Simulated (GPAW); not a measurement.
# How CsPbCl3 absorbs and reflects light

Wanted: where CsPbCl3 starts to absorb, how strongly, and its refractive index.

Program: GPAW 26.7.0. Level of theory: DFT, PBE, plane-wave PAW (GPAW data sets), scalar-relativistic, RPA, optical limit. Results are calculated unless marked as measured.

## 1. Set-up

It takes space group Pm-3m (No. 221, cubic). The conventional cell has a = 5.605 Å, b = 5.605 Å, c = 5.605 Å, α = 90.00°, β = 90.00°, γ = 90.00°. Pb has 6 Cl at 2.80 Å nearest. Nearest to Cs lie 12 Cl at 3.96 Å. Nearest to Cl lie 2 Pb at 2.80 Å and 4 Cs at 3.96 Å. Farther neighbours and most contacts between anions are not listed.

## 2. Ground state

The self-consistent density comes first; it also tells whether there is a gap, which decides the occupations and the need for a Drude term.

This step: DFT, PBE, plane-wave PAW (GPAW data sets), scalar-relativistic, ground state (GPAW 26.7.0).

The input, gs.py:

```python
from ase import Atoms
from ase.dft.bandgap import bandgap
from gpaw import GPAW, PW, FermiDirac

atoms = Atoms(['Pb', 'Cs', 'Cl', 'Cl', 'Cl'],
              cell=[[5.605000000000, 0.000000000000, 0.000000000000],
                    [0.000000000000, 5.605000000000, 0.000000000000],
                    [0.000000000000, 0.000000000000, 5.605000000000]],
              scaled_positions=[[0.500000000000, 0.500000000000, 0.500000000000],
                                [0.000000000000, 0.000000000000, 0.000000000000],
                                [0.500000000000, 0.000000000000, 0.500000000000],
                                [0.000000000000, 0.500000000000, 0.500000000000],
                                [0.500000000000, 0.500000000000, 0.000000000000]],
              pbc=[True, True, True])
atoms.calc = GPAW(mode=PW(500), xc='PBE', kpts={'size': (4, 4, 4), 'gamma': True},
                  occupations=FermiDirac(0.05), maxiter=150, txt='gs.txt')
print('energy (eV)', atoms.get_potential_energy())
print('Fermi level (eV)', atoms.calc.get_fermi_level())
print('valence electrons', atoms.calc.get_number_of_electrons())
print('gap (eV)', bandgap(atoms.calc, output=None)[0])
print('direct gap (eV)', bandgap(atoms.calc, direct=True, output=None)[0])
atoms.calc.write('gs.gpw')
```

On the command line:

```
$ OMP_NUM_THREADS=1 python gs.py
```

Numbers of over 12 decimals in the logs are rounded to 6 here.

The program printed:

```text
__  _  _
 | _ |_)|_||  |
 |__||  | ||/\| - 26.7.0

Versions:
  Python: 3.12.14
  ASE:    3.29.0
  Numpy:  2.5.5
  Scipy:  1.18.1
  Libxc:  7.0.0

Input parameters:
  mode=PW(ecut=500.0),
  kpts=MonkhorstPack(size=(4, 4, 4), gamma=True),
  maxiter=150,
  occupations=Occupations(name='fermi-dirac', width=0.05, fixmagmom=False),
  xc=XC(name='PBE')

Diagonalizing LCAO Hamiltonian
Converting LCAO to pw mode
    .-------------.
   /|             |
  / |             |
 *  |             |
 |  |             |
 | Cl    Pb       |
 |  |   Cl        |
 |  .-------------.
 | /     Cl      /
 |/             /
 Cs------------*

Atoms  # Å, Bohr magnetons
|   | symbol |        x |        y |        z |    initial magnetic moments |
| 0 |     Pb | 2.802500 | 2.802500 | 2.802500 | ( 0.0000,  0.0000,  0.0000) |
| 1 |     Cs | 0.000000 | 0.000000 | 0.000000 | ( 0.0000,  0.0000,  0.0000) |
| 2 |     Cl | 2.802500 | 0.000000 | 2.802500 | ( 0.0000,  0.0000,  0.0000) |
| 3 |     Cl | 0.000000 | 2.802500 | 2.802500 | ( 0.0000,  0.0000,  0.0000) |
| 4 |     Cl | 2.802500 | 2.802500 | 0.000000 | ( 0.0000,  0.0000,  0.0000) |

Unit cell  # Å
| periodic |        x |        y |        z |  lengths |    angles |
|      yes | 5.605000 | 0.000000 | 0.000000 | 5.605000 | 90.000000 |
|      yes | 0.000000 | 5.605000 | 0.000000 | 5.605000 | 90.000000 |
|      yes | 0.000000 | 0.000000 | 5.605000 | 5.605000 | 90.000000 |

Number of symmetries: 48
Symmetry operations  # r_c * U_cc + t_c -> r_c
|    | kind |            matrix            |
|  0 |  E   |  1, 0, 0,  0, 1, 0,  0, 0, 1 |
|  1 |  σ   |  1, 0, 0,  0, 1, 0,  0, 0,-1 |
|  2 |  σ   |  1, 0, 0,  0, 0, 1,  0, 1, 0 |
|  3 |  C4  |  1, 0, 0,  0, 0, 1,  0,-1, 0 |
|  4 |  C4  |  1, 0, 0,  0, 0,-1,  0, 1, 0 |
|  5 |  σ   |  1, 0, 0,  0, 0,-1,  0,-1, 0 |
|  6 |  σ   |  1, 0, 0,  0,-1, 0,  0, 0, 1 |
|  7 |  C2  |  1, 0, 0,  0,-1, 0,  0, 0,-1 |
|  8 |  σ   |  0, 1, 0,  1, 0, 0,  0, 0, 1 |
|  9 |  C2  |  0, 1, 0,  1, 0, 0,  0, 0,-1 |
| 10 |  C3  |  0, 1, 0,  0, 0, 1,  1, 0, 0 |
| 11 |  S6  |  0, 1, 0,  0, 0, 1, -1, 0, 0 |
| 12 |  S6  |  0, 1, 0,  0, 0,-1,  1, 0, 0 |
| 13 |  C3  |  0, 1, 0,  0, 0,-1, -1, 0, 0 |
| 14 |  C4  |  0, 1, 0, -1, 0, 0,  0, 0, 1 |
| 15 |  S4  |  0, 1, 0, -1, 0, 0,  0, 0,-1 |
| 16 |  C3  |  0, 0, 1,  1, 0, 0,  0, 1, 0 |
| 17 |  S6  |  0, 0, 1,  1, 0, 0,  0,-1, 0 |
| 18 |  σ   |  0, 0, 1,  0, 1, 0,  1, 0, 0 |
| 19 |  C4  |  0, 0, 1,  0, 1, 0, -1, 0, 0 |
| 20 |  C2  |  0, 0, 1,  0,-1, 0,  1, 0, 0 |
| 21 |  S4  |  0, 0, 1,  0,-1, 0, -1, 0, 0 |
| 22 |  S6  |  0, 0, 1, -1, 0, 0,  0, 1, 0 |
| 23 |  C3  |  0, 0, 1, -1, 0, 0,  0,-1, 0 |
| 24 |  S6  |  0, 0,-1,  1, 0, 0,  0, 1, 0 |
| 25 |  C3  |  0, 0,-1,  1, 0, 0,  0,-1, 0 |
| 26 |  C4  |  0, 0,-1,  0, 1, 0,  1, 0, 0 |
| 27 |  σ   |  0, 0,-1,  0, 1, 0, -1, 0, 0 |
| 28 |  S4  |  0, 0,-1,  0,-1, 0,  1, 0, 0 |
| 29 |  C2  |  0, 0,-1,  0,-1, 0, -1, 0, 0 |
| 30 |  C3  |  0, 0,-1, -1, 0, 0,  0, 1, 0 |
| 31 |  S6  |  0, 0,-1, -1, 0, 0,  0,-1, 0 |
| 32 |  C4  |  0,-1, 0,  1, 0, 0,  0, 0, 1 |
| 33 |  S4  |  0,-1, 0,  1, 0, 0,  0, 0,-1 |
| 34 |  S6  |  0,-1, 0,  0, 0, 1,  1, 0, 0 |
| 35 |  C3  |  0,-1, 0,  0, 0, 1, -1, 0, 0 |
| 36 |  C3  |  0,-1, 0,  0, 0,-1,  1, 0, 0 |
| 37 |  S6  |  0,-1, 0,  0, 0,-1, -1, 0, 0 |
| 38 |  σ   |  0,-1, 0, -1, 0, 0,  0, 0, 1 |
| 39 |  C2  |  0,-1, 0, -1, 0, 0,  0, 0,-1 |
| 40 |  σ   | -1, 0, 0,  0, 1, 0,  0, 0, 1 |
| 41 |  C2  | -1, 0, 0,  0, 1, 0,  0, 0,-1 |
| 42 |  C2  | -1, 0, 0,  0, 0, 1,  0, 1, 0 |
| 43 |  S4  | -1, 0, 0,  0, 0, 1,  0,-1, 0 |
| 44 |  S4  | -1, 0, 0,  0, 0,-1,  0, 1, 0 |
| 45 |  C2  | -1, 0, 0,  0, 0,-1,  0,-1, 0 |
| 46 |  C2  | -1, 0, 0,  0,-1, 0,  0, 0, 1 |
| 47 |  i   | -1, 0, 0,  0,-1, 0,  0, 0,-1 |

BZ-sampling:
  Number of BZ points: 64
  Number of IBZ points: 10

  Monkhorst-Pack size: [4, 4, 4]
  Monkhorst-Pack shift: [0.125, 0.125, 0.125]

K-points  # in reciprocal-cell coordinates
|   |                                coordinates |     weight |
| 0 | (  0.00000000,   0.00000000,   0.00000000) | 0.01562500 |
| 1 | (  0.25000000,   0.00000000,   0.00000000) | 0.09375000 |
| 2 | (  0.25000000,   0.25000000,   0.00000000) | 0.18750000 |
| 3 | (  0.25000000,   0.25000000,   0.25000000) | 0.12500000 |
| 4 | (  0.50000000,   0.00000000,   0.00000000) | 0.04687500 |
| 5 | (  0.50000000,   0.25000000,   0.00000000) | 0.18750000 |
| 6 | (  0.50000000,   0.25000000,   0.25000000) | 0.18750000 |
| 7 | (  0.50000000,   0.50000000,   0.00000000) | 0.04687500 |
| 8 | (  0.50000000,   0.50000000,   0.25000000) | 0.09375000 |
| 9 | (  0.50000000,   0.50000000,   0.50000000) | 0.01562500 |

Plane wave coefficients: 4492
Cutoff: 500.0 eV

Spin-components: 1 (collinear spins)
Bands:           26
Projectors:      26
Spin-degeneracy: 2
Datatype:        complex128

Parallelization:
  kpt:    1
  domain: 1
  band:   1

Density:
  Valence electrons: 44.0
  Components: 1
  Grid points: [30 30 30]
  Charge: 0.0  # |e|

Potential:
  Grid points: [30 30 30]

species:
  Pb:
    name:    Lead
    id:
    Z:       82.0
    valence: 14
    core:    68
    charge:  0.0  # [|e|]
    compensation charges:
      type: gauss
      rc: 0.38  # [Å]
      lmax: 2
    cutoffs:
      filter: 2.36  # [Å]
      core: 2.43  # [Å]
    projectors
    | kind |    occ | energy [eV] | rcut [Å] |
    |   6s |  2.000 |     -11.969 |    1.259 |
    |   6p |  2.000 |      -3.506 |    1.275 |
    |   5d | 10.000 |     -21.211 |    1.217 |
    |    s |        |      15.243 |    1.259 |
    |    p |        |      23.705 |    1.275 |
    |    d |        |       6.001 |    1.217 |

    Using partial waves for Pb as LCAO basis

  Cs:
    name:    Caesium
    id:
    Z:       55.0
    valence: 9
    core:    46
    charge:  0.0  # [|e|]
    compensation charges:
      type: gauss
      rc: 0.33  # [Å]
      lmax: 2
    cutoffs:
      filter: 2.06  # [Å]
      core: 2.51  # [Å]
    projectors
    | kind |    occ | energy [eV] | rcut [Å] |
    |   5s |  2.000 |     -26.706 |    1.164 |
    |   6s |  1.000 |      -2.085 |    1.164 |
    |   5p |  6.000 |     -13.523 |    1.058 |
    |    p |        |      13.688 |    1.058 |
    |    d |        |       0.000 |    1.058 |

    Using partial waves for Cs as LCAO basis

  Cl:
    name:    Chlorine
    id:
    Z:       17.0
    valence: 7
    core:    10
    charge:  0.0  # [|e|]
    compensation charges:
      type: gauss
      rc: 0.25  # [Å]
      lmax: 2
    cutoffs:
      filter: 1.40  # [Å]
      core: 1.49  # [Å]
    projectors
    | kind |    occ | energy [eV] | rcut [Å] |
    |   3s |  2.000 |     -20.689 |    0.794 |
    |   3p |  5.000 |      -8.594 |    0.794 |
    |    s |        |       6.523 |    0.794 |
    |    p |        |      18.617 |    0.794 |
    |    d |        |       0.000 |    0.794 |

    Using partial waves for Cl as LCAO basis

Reference energy: -816739.388037  # eV

eigensolver:
  PPCG
  Converge bands: occupied
  niter=2

density mixing:
  MSR1-Mixer
  Pratt-step length: 0.05
  Maximum mixing coefficient: 0.75
  Old densities: 10
  SVD Regularization: 0.005
  Good broyden scale: 1.0
  Trust region scale: 1.0
  Backstep threshold: 4.0
  History deletion threshold: 6.0
  Fourier metric: weight=20.0, sigma=0.015

occupation numbers:
  Fermi-Dirac:
    width: 0.0500  # eV

poisson solver:
  ecut: 4000.0  # eV

xc functional:
  name: PBE with 2 nearest neighbor stencil

convergence criteria:
- Maximum [total energy] change in last 3 cyles: 0.0005 eV / valence electron
- Maximum integral of absolute [dens]ity change: 0.0001 electrons / valence electron
- Maximum integral of absolute [eigenst]ate change: 4e-08 eV^2 / valence electron
maximum number of iterations: 150

SCF iterations
|iter     |      energy | eigst |  dens |
|iter:   1||  -18.306288 | -0.12 |       |
|iter:   2||  -18.169319 | -1.75 | -1.24 |
|iter:   3||  -17.584032 | -1.29 | -1.29 |
|iter:   4||  -17.585455 | -2.94 | -1.80 |
|iter:   5||  -17.588964c| -4.10 | -2.22 |
|iter:   6||  -17.589243c| -4.99 | -2.95 |
|iter:   7||  -17.589259c| -6.21 | -3.56 |
|iter:   8||  -17.589261c| -7.11 | -4.11c|
|iter:   9||  -17.589261c| -7.55c| -5.08c|

Converged in 9 steps
SCF loop duration: 29.666 s (3.296 s/step)
Energy contributions relative to reference atoms: (reference = -816739.388037)

Energy contributions:
  Kinetic:          32.875300
  Coulomb:         -32.687224
  Zero:             -0.082886
  External:          0.000000
  Xc:              -17.694452
  Entropy:          -0.000000
  Spinorbit:         0.000000
  ----------------------------
  Free energy:     -17.589261
  Extrapolated:    -17.589261

dipole moment: (-52.513979, -52.513979, -52.513979)  # |e|*Ang

Fermi level: 3.991
Eigenvalues  # (at kpt = [0.000, 0.000, 0.000])
| band index |      eig [eV] | occ [0-2] |
|          0 |       -18.295 |     2.000 |
|        ... |               |           |
|         14 |        -1.635 |     2.000 |
|         15 |        -1.635 |     2.000 |
|         16 |         0.407 |     2.000 |
|         17 |         0.407 |     2.000 |
|         18 |         0.407 |     2.000 |
|         19 |         0.512 |     2.000 |
|         20 |         0.512 |     2.000 |
|         21 |         0.512 |     2.000 |
|         22 |         6.399 |     0.000 |
|         23 |         9.213 |     0.000 |
|         24 |         9.213 |     0.000 |
|         25 |         9.213 |     0.000 |

Gap: 1.866 eV
Transition (v -> c):
  (s=0, k=9, n=21, [0.50, 0.50, 0.50]) -> (s=0, k=9, n=22, [0.50, 0.50, 0.50])
No difference between direct/indirect transitions

--- standard output ---
energy (eV) -17.589261
Fermi level (eV) 3.990753
valence electrons 44.0
gap (eV) 1.866316
direct gap (eV) 1.866316
```

The job ended after 33 s (1 thread of Arm Neoverse N1, shared host; peak memory 0.2 GiB).

This step gave:

| Item | Value |
| --- | --- |
| energy | -17.59 eV |
| Fermi energy | 3.991 eV |
| gap on the k-mesh | 1.866 eV |
| direct gap on the mesh | 1.866 eV |
| electrons | 44 |

There is a gap, 1.87 eV on this mesh (points off the mesh can give less), so no carriers' term is needed.

## 3. Bands for the response

The response needs many more empty bands than the density does.

This step: DFT, PBE, plane-wave PAW (GPAW data sets), scalar-relativistic, bands at fixed density (GPAW 26.7.0).

The input, nscf.py:

```python
from ase.dft.bandgap import bandgap
from gpaw import GPAW, FermiDirac

calc = GPAW('gs.gpw').fixed_density(kpts={'size': (6, 6, 6), 'gamma': True}, nbands=105, convergence={'bands': 99},
                                    occupations=FermiDirac(0.001), txt='nscf.txt')
print('gap (eV)', bandgap(calc, output=None)[0])
print('direct gap (eV)', bandgap(calc, direct=True, output=None)[0])
print('top band over the Fermi level (eV)', min(calc.get_eigenvalues(kpt=k)[98] for k in range(len(calc.get_ibz_k_points()))) - calc.get_fermi_level())
calc.write('full.gpw', mode='all')
```

On the command line:

```
$ OMP_NUM_THREADS=1 python nscf.py
```

The program printed:

```text
Diagonalizing LCAO Hamiltonian
Converting LCAO to pw mode
convergence criteria:
- Maximum integral of absolute [eigenst]ate change: 4e-08 eV^2 / valence electron
maximum number of iterations: 150

SCF iterations
|iter     |      energy | eigst |  dens |
|iter:   1||             | +3.76 |       |
|iter:   2||             | +2.57 |       |
|iter:   3||             | +1.70 |       |
|iter:   4||             | +0.84 |       |
|iter:   5||             | +0.24 |       |
|iter:   6||             | -0.20 |       |
|iter:   7||             | -0.56 |       |
|iter:   8||             | -0.86 |       |
|iter:   9||             | -1.13 |       |
|iter:  10||             | -1.40 |       |
|iter:  11||             | -1.69 |       |
|iter:  12||             | -1.97 |       |
|iter:  13||             | -2.24 |       |
|iter:  14||             | -2.55 |       |
|iter:  15||             | -2.82 |       |
|iter:  16||             | -3.08 |       |
[...]
|iter:  25||             | -5.62 |       |
|iter:  26||             | -5.88 |       |
|iter:  27||             | -6.12 |       |
|iter:  28||             | -6.38 |       |
|iter:  29||             | -6.65 |       |
|iter:  30||             | -6.85 |       |
|iter:  31||             | -7.13 |       |
|iter:  32||             | -7.24 |       |
|iter:  33||             | -7.47c|       |
SCF steps: 33
  __  _  _
 | _ |_)|_||  |
 |__||  | ||/\| - 26.7.0

Versions:
  Python: 3.12.14
  ASE:    3.29.0
  Numpy:  2.5.5
  Scipy:  1.18.1
  Libxc:  7.0.0

Input parameters:
  mode=PW(ecut=500.0),
  convergence={'bands': 99},
  gpts=array([30, 30, 30]),
  kpts=MonkhorstPack(size=(6, 6, 6), gamma=True),
  maxiter=150,
  nbands=105,
  occupations=Occupations(name='fermi-dirac', width=0.001, fixmagmom=False),
  parallel={},
  xc=XC(name='PBE')

--- standard output ---
gap (eV) 1.866316
direct gap (eV) 1.866316
top band over the Fermi level (eV) 27.675641
```

Wall time 15 min (1 thread); peak memory 0.38 GiB.

(Part 1 of 2 ends here.)

[Machine, clock and banner lines and Python warnings are left out of the logs.]

[Logs are printed without paths, hosts, clocks, repeated set-up lines and the standing remarks that a program may print on its own settings, such as how far it seeks lower states.]

[Hosts, paths, dates, database ids (printed as entryN), source tags and the programs' standing remarks are cut or masked in the printed files.]
